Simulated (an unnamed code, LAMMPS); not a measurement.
# Molecular dynamics of glassy CaAl2SiO6 (110 atoms), part 3 of 3

Aim: follow glassy CaAl2SiO6 (110 atoms) for a short time with forces from DFT, then look at structure and electrons in the last frame.

unnamed code; Kohn-Sham DFT, PBEsol, PAW (set soft_2), plane waves.

The cell: 22 Al, 11 Ca, 66 O and 11 Si. The quench rate of 10 K/ps far exceeds what a furnace or splat quench reaches. The starting topology of bonds comes from the classical model. Sampling is at Γ alone, for a cell whose shortest periodic width is 11 Å.

So far, density (g/cm³): step 5 (distances and neighbours late in the run) 3.02.

## 6. Single point at the last frame

The last frame is solved again with fuller output, to read the electronic structure of a thermally displaced geometry.

The input, input.yaml:

```yaml
crystal:
  lattice:
    - [10.97159, 0.0, 0.0]
    - [0.0, 10.97159, 0.0]
    - [0.0, 0.0, 10.97159]
  atoms:
    - { symbol: Al, position: [0.86337, 0.35184, 0.71649] }
    - { symbol: Al, position: [0.24652, 0.97607, 0.15905] }
    - { symbol: Al, position: [0.11233, 0.6235, 0.45993] }
    - { symbol: Al, position: [0.2767, 0.01628, 0.46612] }
    - { symbol: Al, position: [0.85019, 0.62151, 0.10751] }
    - { symbol: Al, position: [0.53227, 0.15186, 0.3574] }
    - { symbol: Al, position: [0.88973, 0.76953, 0.57839] }
    - { symbol: Al, position: [0.66815, 0.36878, 0.50697] }
    - { symbol: Al, position: [0.66953, 0.89772, 0.44427] }
    - { symbol: Al, position: [0.59193, 0.05305, 0.06053] }
    - { symbol: Al, position: [0.3569, 0.66961, 0.30989] }
    - { symbol: Al, position: [0.40686, 0.22349, 0.15602] }
    - { symbol: Al, position: [0.60737, 0.77686, 0.18337] }
    - { symbol: Al, position: [0.32454, 0.89034, 0.89027] }
    - { symbol: Al, position: [0.187, 0.15135, 0.96041] }
    - { symbol: Al, position: [0.79692, 0.11404, 0.30701] }
    - { symbol: Al, position: [0.9813, 0.31457, 0.08953] }
    - { symbol: Al, position: [0.96012, 0.01578, 0.08402] }
    - { symbol: Al, position: [0.42753, 0.18093, 0.58426] }
    - { symbol: Al, position: [0.97184, 0.49118, 0.88348] }
    - { symbol: Al, position: [0.46686, 0.64802, 0.80055] }
    - { symbol: Al, position: [0.43426, 0.48838, 0.61733] }
    - { symbol: Ca, position: [0.81043, 0.63197, 0.37148] }
    - { symbol: Ca, position: [0.7229, 0.10244, 0.58902] }
    - { symbol: Ca, position: [0.73526, 0.80517, 0.92347] }
    - { symbol: Ca, position: [0.86843, 0.07974, 0.84137] }
    - { symbol: Ca, position: [0.06356, 0.76811, 0.00549] }
    - { symbol: Ca, position: [0.04694, 0.86807, 0.31841] }
    - { symbol: Ca, position: [0.1124, 0.54579, 0.20315] }
    - { symbol: Ca, position: [0.17848, 0.29763, 0.67162] }
    - { symbol: Ca, position: [0.26031, 0.47178, 0.93671] }
    - { symbol: Ca, position: [0.16102, 0.96151, 0.69178] }
    - { symbol: Ca, position: [0.43408, 0.26753, 0.82999] }
    - { symbol: O, position: [0.31375, 0.87461, 0.05448] }
    - { symbol: O, position: [0.19607, 0.69423, 0.34283] }
    - { symbol: O, position: [0.04599, 0.25831, 0.49937] }
    - { symbol: O, position: [0.69033, 0.4603, 0.38536] }
    - { symbol: O, position: [0.00177, 0.36322, 0.77972] }
    - { symbol: O, position: [0.21453, 0.79928, 0.80194] }
    - { symbol: O, position: [0.05015, 0.48511, 0.39346] }
    - { symbol: O, position: [0.23874, 0.64579, 0.04441] }
    - { symbol: O, position: [0.76914, 0.2584, 0.81242] }
    - { symbol: O, position: [0.807, 0.89441, 0.53361] }
    - { symbol: O, position: [0.74192, 0.25539, 0.26109] }
    - { symbol: O, position: [0.23953, 0.27357, 0.87066] }
    - { symbol: O, position: [0.71066, 0.15853, 0.01341] }
    - { symbol: O, position: [0.0667, 0.44046, 0.02373] }
    - { symbol: O, position: [0.68023, 0.9718, 0.80789] }
    - { symbol: O, position: [0.97825, 0.11298, 0.6696] }
    - { symbol: O, position: [0.40143, 0.48553, 0.45882] }
    - { symbol: O, position: [0.67448, 0.79035, 0.32369] }
    - { symbol: O, position: [0.65775, 0.0491, 0.37432] }
    - { symbol: O, position: [0.70422, 0.67912, 0.10812] }
    - { symbol: O, position: [0.09381, 0.01612, 0.46912] }
    - { symbol: O, position: [0.26313, 0.95351, 0.31279] }
    - { symbol: O, position: [0.10132, 0.58926, 0.84047] }
    - { symbol: O, position: [0.4075, 0.50296, 0.78401] }
    - { symbol: O, position: [0.8732, 0.11828, 0.44946] }
    - { symbol: O, position: [0.43826, 0.72415, 0.18625] }
    - { symbol: O, position: [0.41111, 0.10002, 0.44587] }
    - { symbol: O, position: [0.30195, 0.87254, 0.55303] }
    - { symbol: O, position: [0.44273, 0.67306, 0.63891] }
    - { symbol: O, position: [0.97954, 0.71588, 0.45511] }
    - { symbol: O, position: [0.16761, 0.61538, 0.60974] }
    - { symbol: O, position: [0.95927, 0.70258, 0.18606] }
    - { symbol: O, position: [0.45602, 0.56461, 0.01574] }
    - { symbol: O, position: [0.02955, 0.16198, 0.02447] }
    - { symbol: O, position: [0.61459, 0.4813, 0.62134] }
    - { symbol: O, position: [0.44646, 0.7234, 0.41523] }
    - { symbol: O, position: [0.2711, 0.13187, 0.10479] }
    - { symbol: O, position: [0.54318, 0.8959, 0.54995] }
    - { symbol: O, position: [0.88963, 0.02012, 0.22084] }
    - { symbol: O, position: [0.84537, 0.48738, 0.20342] }
    - { symbol: O, position: [0.22752, 0.324, 0.37152] }
    - { symbol: O, position: [0.42669, 0.93307, 0.77623] }
    - { symbol: O, position: [0.09366, 0.93466, 0.1278] }
    - { symbol: O, position: [0.32, 0.51408, 0.24432] }
    - { symbol: O, position: [0.61717, 0.44205, 0.15888] }
    [... 26 atom lines left out ...]
    - { symbol: Si, position: [0.432, 0.79439, 0.54621] }
    - { symbol: Si, position: [0.73178, 0.28965, 0.95231] }
    - { symbol: Si, position: [0.53106, 0.43912, 0.03846] }
    - { symbol: Si, position: [0.71166, 0.57731, 0.68686] }
    - { symbol: Si, position: [0.72836, 0.40665, 0.24704] }
    - { symbol: Si, position: [0.12702, 0.6918, 0.73095] }
kpoints:
  mp_grid: { grid: [1, 1, 1] }
hamiltonian:
  xc: pbesol
scf:
  occupations: { method: gaussian, width: 0.025 }
output:
  forces: true
  stress: true
  populations: true
  dos:
    method: { smearing: { sigma: 0.15 } }
    de: 0.1
    projected: { site_lists: { Al: [Al], Ca: [Ca], O: [O], Si: [Si] } }
  eigenvalues: true
  write_density: true
  write_potential: true
  volumetric_format: npy
```

Run with:

```bash
$ dft run input.yaml --threads 4 --pin off --max-ram 8192MiB --backend cpu --events-out ev --progress --plain --runs-dir out
```

Numbers of over 12 decimals in the logs are rounded to 6 here.

Output:

```text
[...]
Crystal: 110 atoms, lattice volume = 1320.714 Å³
Basis set: ecut = 420 eV, 25725 PW (Γ), exchange–correlation on 150×150×150 points (8 copies of the dense FFT grid, shifted against one another)
Bands: 418, of which v1, the nominal top of the filled ones, is band 308 counted from 1 (307 counted from 0)
Symmetry: 1 space group operations
[...]
k-points: 1
[...]
SCF iter   1: F=—  HF=-75274.187025 eV  |F-HF|=—  |Δ(HF+E_count)|=         —  Δρ=1.26e-2  dr2=1.69e0  ethr=1.77e-3  ⟨swp⟩=6.0  Hψ=1850  notcnv=0  defer=102
[...]
SCF iter  10: F=-75273.692929 eV  HF=-75273.692929 eV  |F-HF|=1.79e-8  |Δ(HF+E_count)|=   6.54e-8  Δρ=9.30e-7  dr2=1.51e-8  ethr=1.62e-11  ⟨swp⟩=8.0  Hψ=2292  notcnv=0
SCF 1 converged in 10 iterations: F = -75273.692929 eV  dr2 = 1.51e-8
[...]
SCF converged after 10 iterations
Free energy (F): -75273.692929 eV
[...]
Internal energy: -75273.692929 eV  (E = F + TS)
E sigma→0 (E₀):  -75273.692929 eV
Fermi energy:    7.100763 eV
[...]
--- Forces (eV/Å), atoms counted from 1 ---
  atom   1  Al    -2.29054305    -0.54599552    -1.27147175
  atom   2  Al    -0.42272448     0.44729342     0.25967712
  atom   3  Al    -0.32446238     0.76827688     0.13335696
  atom   4  Al    -0.68066834    -1.15196524    -0.34140475
  atom   5  Al    -0.46179048    -0.01801626    -0.58712777
  atom   6  Al    -0.09307452     0.46362375    -0.33032894
  atom   7  Al     0.89203569     0.53720392     0.44617503
  atom   8  Al    -0.36055748    -0.44263858     1.79510188
  atom   9  Al    -0.63397176    -1.38606514    -0.23832428
  atom  10  Al     0.39801679     1.06448314    -0.17694819
  atom  11  Al    -2.65384940    -1.20909347    -0.30921460
  atom  12  Al    -1.13656841    -1.75310118    -1.01064242
  atom  13  Al    -0.45765140     0.26712469    -0.45545930
  atom  14  Al    -0.69939365     0.87826827    -0.60355722
[...]
atom 109  Si    -0.01712056    -1.41787638     1.19131981
  atom 110  Si    -0.85595990     0.41340432     1.23930830
  max |Σ_I F_I| component: 7.00e-5 eV/Å
--- Stress (GPa, compression-positive) ---
       -1.334104       0.274448       0.484871
        0.274450      -0.940475       0.366035
        0.484863       0.366028       2.747983
  P = ⅓ Tr σ = 0.1578 GPa (1.578 kbar)
--- Band table (eV) ---
[...]
--- Löwdin populations: 110 sites ---
  site symbol       q [e]
     0     Al      1.7741
     1     Al      1.7384
     2     Al      1.7683
[...]
109     Si      2.4177
  spilling = 0.012287 (of n_electrons = 616.000000)
```

The job ended after 28 s (4 threads of Arm Neoverse V1, shared host; peak memory 1.8 GiB).

Numbers from this run:

```yaml
free_energy: -75273.6929 eV
free_energy_per_atom: -684.3063 eV/atom
scf_cycles: 10
pressure: 0.1578 GPa
r_m_s_force_component: 0.8046 eV/Å
longest_force: 2.933 eV/Å
fermi_energy: 7.101 eV
spacing_of_highest_filled_and_lowest_empty_level: 3.73 eV
spilling_of_the_projection: 0.01229
```

Neighbours are counted within 2.43 Å (O-Al), 3.18 Å (O-Ca), 2.16 Å (O-Si), the cutoffs taken from the dynamics.

Length of the force by element and coordination:

```
element  coordination  atoms  mean length of the force (eV/Å)  spread  least   most
     Al           all     22                             1.38   0.677  0.466   2.93
     Al             4     16                             1.48   0.721  0.520   2.93
     Al             5      5                            0.982   0.382  0.466   1.38
     Al             6      1                             1.66       0   1.66   1.66
     Ca           all     11                            0.693   0.347  0.194   1.33
     Ca             6      3                            0.544   0.252  0.194  0.780
     Ca             7      3                            0.626   0.465  0.215   1.28
     Ca             8      4                            0.846   0.277  0.677   1.33
     Ca            10      1                            0.724       0  0.724  0.724
      O           all     66                             1.17   0.647  0.131   2.89
      O             2      6                             1.41   0.817  0.131   2.77
      O             3     33                             1.16   0.650  0.249   2.89
      O             4     25                             1.13   0.610  0.210   2.51
      O             5      2                             1.12  0.0964   1.02   1.21
     Si           all     11                             1.80   0.359   1.09   2.33
     Si             4     10                             1.77   0.366   1.09   2.33
     Si             5      1                             2.07       0   2.07   2.07
```

Löwdin charges by element and coordination (they lack the spilled electrons, 0.069 e an atom on average):

```
element  coordination  atoms  mean charge (e)  spread   least    most
     Al           all     22             1.25  0.0504    1.11    1.33
     Al             4     16             1.25  0.0541    1.11    1.33
     Al             5      5             1.24   0.038    1.21    1.31
     Al             6      1             1.21       0    1.21    1.21
     Ca           all     11             1.80  0.0168    1.77    1.83
     Ca             6      3             1.79  0.0012    1.78    1.79
     Ca             7      3             1.79  0.0181    1.77    1.80
     Ca             8      4             1.80  0.0171    1.79    1.83
     Ca            10      1             1.82       0    1.82    1.82
      O           all     66           -0.874  0.0822   -1.10  -0.754
      O             2      6           -0.788  0.0239  -0.829  -0.754
      O             3     33           -0.839  0.0513  -0.933  -0.766
      O             4     25           -0.927  0.0754   -1.10  -0.806
      O             5      2            -1.04  0.0488   -1.09  -0.989
     Si           all     11             1.64  0.0372    1.58    1.69
     Si             4     10             1.64  0.0377    1.58    1.69
     Si             5      1             1.61       0    1.61    1.61
```

Density of states as counts of states in windows of 1 eV (from the Fermi level), total and the larger projections:

```
from (eV)  to (eV)  total   O p  Al p
      -14      -12    0.0   0.0   0.0
      -12      -11    0.1   0.0   0.0
      -11      -10    4.1   2.7   0.0
      -10       -9   10.9   7.5   0.3
       -9       -8   19.4  14.1   0.6
       -8       -7   31.9  24.2   1.7
       -7       -6   42.6  33.5   3.0
       -6       -5   60.5  50.8   4.2
       -5       -4   70.7  63.1   2.9
       -4       -3   86.7  80.8   1.7
       -3       -2   61.7  58.5   0.8
       -2       -1    7.6   7.2   0.1
       -1        1    0.0   0.0   0.0
        1        2    1.7   0.1   0.1
        2        3    0.4   0.0   0.0
        3        4   15.8   1.7   2.9
        4        5   46.7   3.7   7.1
```

Between -26 and -14 eV lie 198 more states.

The levels nearest the highest filled one (over half full), pooled over k-points and spins:

```
level less the highest filled one (eV)  occupation
                                -0.244           2
                                -0.223           2
                                -0.127           2
                               -0.0821           2
                               -0.0253           2
                                     0           2
                                  3.73           0
                                  5.02           0
                                  5.25           0
                                  5.42           0
                                  5.54           0
                                  5.67           0
```

Valence density in the bc plane at fractional x = 0.419, with atoms of Al and Ca and O and Si within 0.2 Å of it. It is the smooth field of the valence electrons, not physical close to the nuclei.

Ten even steps from '_' (0.0 e/Å³) to '@' (6.7 e/Å³), each cell a mean:
```
____________________..__________..::..______..::::____________
__________________________________________..++%%**::__________
______________::--::______________________..++%%**::__________
____________::**%%**::______..::..__________......______......
____________..++##++::______--%%##--__________________::**##--
..____________..::..________--##**::__________________::##@@==
____________________________..::..______________________::::..
________________..--==::______________..--==..________________
________________..++##==..____________::**##--..______________
________________..::::..______________..----::..______________
______________________________________________________________
____..::..__________________::--..____________________________
__..++%%==..______________..**%%==..______..::::..____________
__..**@@++..______________..==**--______..--##++..____________
____..::..__________________....__________--++==..____________
________________..::::..____________________....______________
______________..++%%**::______________________________________
______________..==**==..____________________..________________
________________......____________________--++==..____________
________________________________________..==%%**::____________
__________________________________________..--::..____________
__________________::==::..____________________________________
________________..**@@##::______..--::..______________________
________________..==**==..______::++==..______________________
```
Columns run along b (11.0 Å), rows up along c (11.0 Å). Atoms in or near the plane, at fractional coordinates: Al at (0.22, 0.16), Al at (0.18, 0.58), Al at (0.49, 0.62), Ca at (0.27, 0.83), O at (0.49, 0.46), O at (0.50, 0.78), O at (0.10, 0.45), O at (0.93, 0.78), O at (0.33, 0.05), O at (0.75, 0.91), O at (0.30, 0.29), Si at (0.79, 0.55).

Electrostatic potential energy in the bc plane at fractional x = 0.419, with atoms of Al and Ca and O and Si within 0.2 Å of it. With pseudopotentials it is smooth inside the atoms' cores, unlike the true potential.

Ten even steps from '0' (-39 eV) to '9' (12 eV), each cell a mean:
```
9999999998889999866887546899999
9999998878889999999987101688889
9999986423689999998877201688889
9999974000379986687556667998778
8999984000479940046555689996103
8999987545789940157555789995102
9999988888899976688777899999658
9999877884258765678733699999999
9997666661037567658510377789999
9986677666578567658843541148999
9987576579999765679998600017999
9976666789999854699999720037999
9720278999999610289998555678999
9610279999988621499984026999999
9975789999876567899884138999999
9999889975564368998766689999999
9999988720156578998655689999999
9999888731278889998766689999999
9999865556899999999984137999999
9999756756899999999982016999999
9998756766899999999986348999999
9999865564358999999875467999999
9999988871005889745762026899999
9999999983127888512674247899999
```
Columns run along b (11.0 Å; values clipped at the 3rd and 97th percentile), rows up along c (11.0 Å). Atoms in or near the plane, at fractional coordinates: Al at (0.22, 0.16), Al at (0.18, 0.58), Al at (0.49, 0.62), Ca at (0.27, 0.83), O at (0.49, 0.46), O at (0.50, 0.78), O at (0.10, 0.45), O at (0.93, 0.78), O at (0.33, 0.05), O at (0.75, 0.91), O at (0.30, 0.29), Si at (0.79, 0.55).

Mean Löwdin charges: Al +1.25, Ca +1.80, O -0.87, Si +1.64 e (they miss 1.2 % of the electrons, so they add up to more than the cell's charge).

Local excerpt of 15 atoms (numbers count through the whole input) about Al14, which has 5 bonded neighbours where the commonest count for Al is 4; x, y, z are measured from there.

```
 atom      x      y      z  distance (Å)  bonds  Löwdin charge (e)     Fx     Fy  Fz (eV/Å)
 Al14   0.00   0.00   0.00          0.00      5               1.23  -0.70   0.88      -0.60
  O75   1.12   0.47  -1.25          1.74      3              -0.80   0.56   0.02      -0.38
  O99  -1.16   1.38  -0.02          1.80      3              -0.93  -0.56  -0.12      -0.53
  O34  -0.12  -0.17   1.80          1.81      4              -0.81   1.21  -1.87      -0.57
  O39  -1.21  -1.00  -0.97          1.84      4              -0.87  -1.15  -2.09      -0.77
  O86   1.13  -1.50   0.22          1.89      3              -0.78  -0.79   0.52       1.46
Si100   0.47  -1.93   1.70          2.61      5               1.61   1.47  -0.30       1.43
 Ca32  -1.79   0.78  -2.18          2.93      8               1.80  -0.18   0.65       0.04
Si104   2.37   1.41  -0.97          2.93      4               1.58  -0.50   1.74      -0.47
  O81   1.94   2.23   0.47          2.99      3              -0.87  -0.08  -0.74      -0.55
  Al2  -0.86   0.94   2.95          3.21      4               1.26  -0.42   0.45       0.26
 Al21   1.56  -2.66  -0.98          3.24      4               1.29   1.91  -0.16      -0.75
  O41  -0.94  -2.68   1.69          3.31      4              -0.99  -0.81   0.48       0.67
 Al15  -1.51   2.86   0.77          3.33      4               1.22   0.27   0.36       0.26
 Ca27  -2.86  -1.34   1.26          3.41      8               1.79  -0.40  -0.03      -0.55
```

The column of bonds counts only the pairs O-Al within 2.43 Å, O-Ca within 3.18 Å, O-Si within 2.16 Å; other neighbours, such as metal atoms beside each other in a compound, aren't counted, and periodic images can show an atom twice.

## 7. What came out

```json
{
 "mean temperature, second half": "352.1 K",
 "temperature swing, second half": "20.06 K",
 "slope of the conserved energy against time, by least squares": "-0.2315 meV/atom/ps",
 "free energy per atom": "-684.3063 eV/atom",
 "pressure": "0.1578 GPa",
 "r.m.s. force component": "0.8046 eV/Å",
 "gap (highest filled to lowest empty level)": "3.73 eV",
 "wall time of the 3 DFT runs": "34 min"
}
```

What this shows: Over the second half of 246 fs the temperature averages 352 K with swings of 20 K r.m.s. The conserved energy stays within 0.17 meV/atom, peak to peak. The mean temperature of 352 K lies well off the 300 K of the input, so the thermostat hasn't yet brought the run to equilibrium. The count of bonds goes from 219 in the first frame to 221 in the last, by one set of cutoffs: 3 pairs passed out of them and 5 came within. The run spans 0.25 ps, too short for its means to be equilibrium values. With the cutoffs above, 73 % of Al atoms have 4, 36 % of Ca atoms have 8, 50 % of O atoms have 3 and 91 % of Si atoms have 4 bonded neighbours. 70 % of the oxygens bridge two formers (Si and Al) and 9 % are non-bridging; 21 % join three.

The highest filled and lowest empty levels differ by 3.73 eV (at Γ alone); a semilocal functional tends to put such gaps too low. In a disordered cell it changes from sample to sample, and tail or defect levels can set it.

Caveats: The starting topology of bonds comes from the classical model; in DFT 3 of its 219 bonded pairs passed out of the cutoffs and 5 came within them. The stress is far from hydrostatic: its diagonal is -1.3, -0.9, 2.7 GPa, compression counted positive. The pressure of a single frame lacks the kinetic term, about 0.40 GPa here.

Calculation beside experiment:

```
             quantity  measured  this cell  difference             method of the measurement
nearest Si–O distance     1.6 Å     1.64 Å      +2.5 %  high-energy XRD, Gaussian fit to PDF
nearest Al–O distance    1.75 Å     1.79 Å      +2.3 %  high-energy XRD, Gaussian fit to PDF
 number of O about Al      3.95       4.32      +9.3 %  high-energy XRD, Gaussian fit to PDF
nearest Ca–O distance    2.34 Å     2.37 Å      +1.3 %  high-energy XRD, Gaussian fit to PDF
 number of O about Ca       5.3       7.36     +38.9 %  high-energy XRD, Gaussian fit to PDF
```

The cell differs from the measured distances by up to 2.5 % and neighbour counts by up to 38.9 %. Distances of this cell are positions of the first main peak of g(r), or bond means where the peak is narrow; means over all bonds within a cutoff lie farther out for broad shells. The network comes from the model that made the cell; in DFT 3 of its 219 bonded pairs passed out of the cutoffs and 5 came within them. Our coordination numbers hang on a cutoff, and experiments count neighbours in their own ways.

[Logs are printed without paths, hosts, clocks, repeated set-up lines and the standing remarks that a program may print on its own settings, such as how far it seeks lower states.]

[Hosts, paths, dates, database ids (printed as entryN), source tags and the programs' standing remarks are cut or masked in the printed files.]
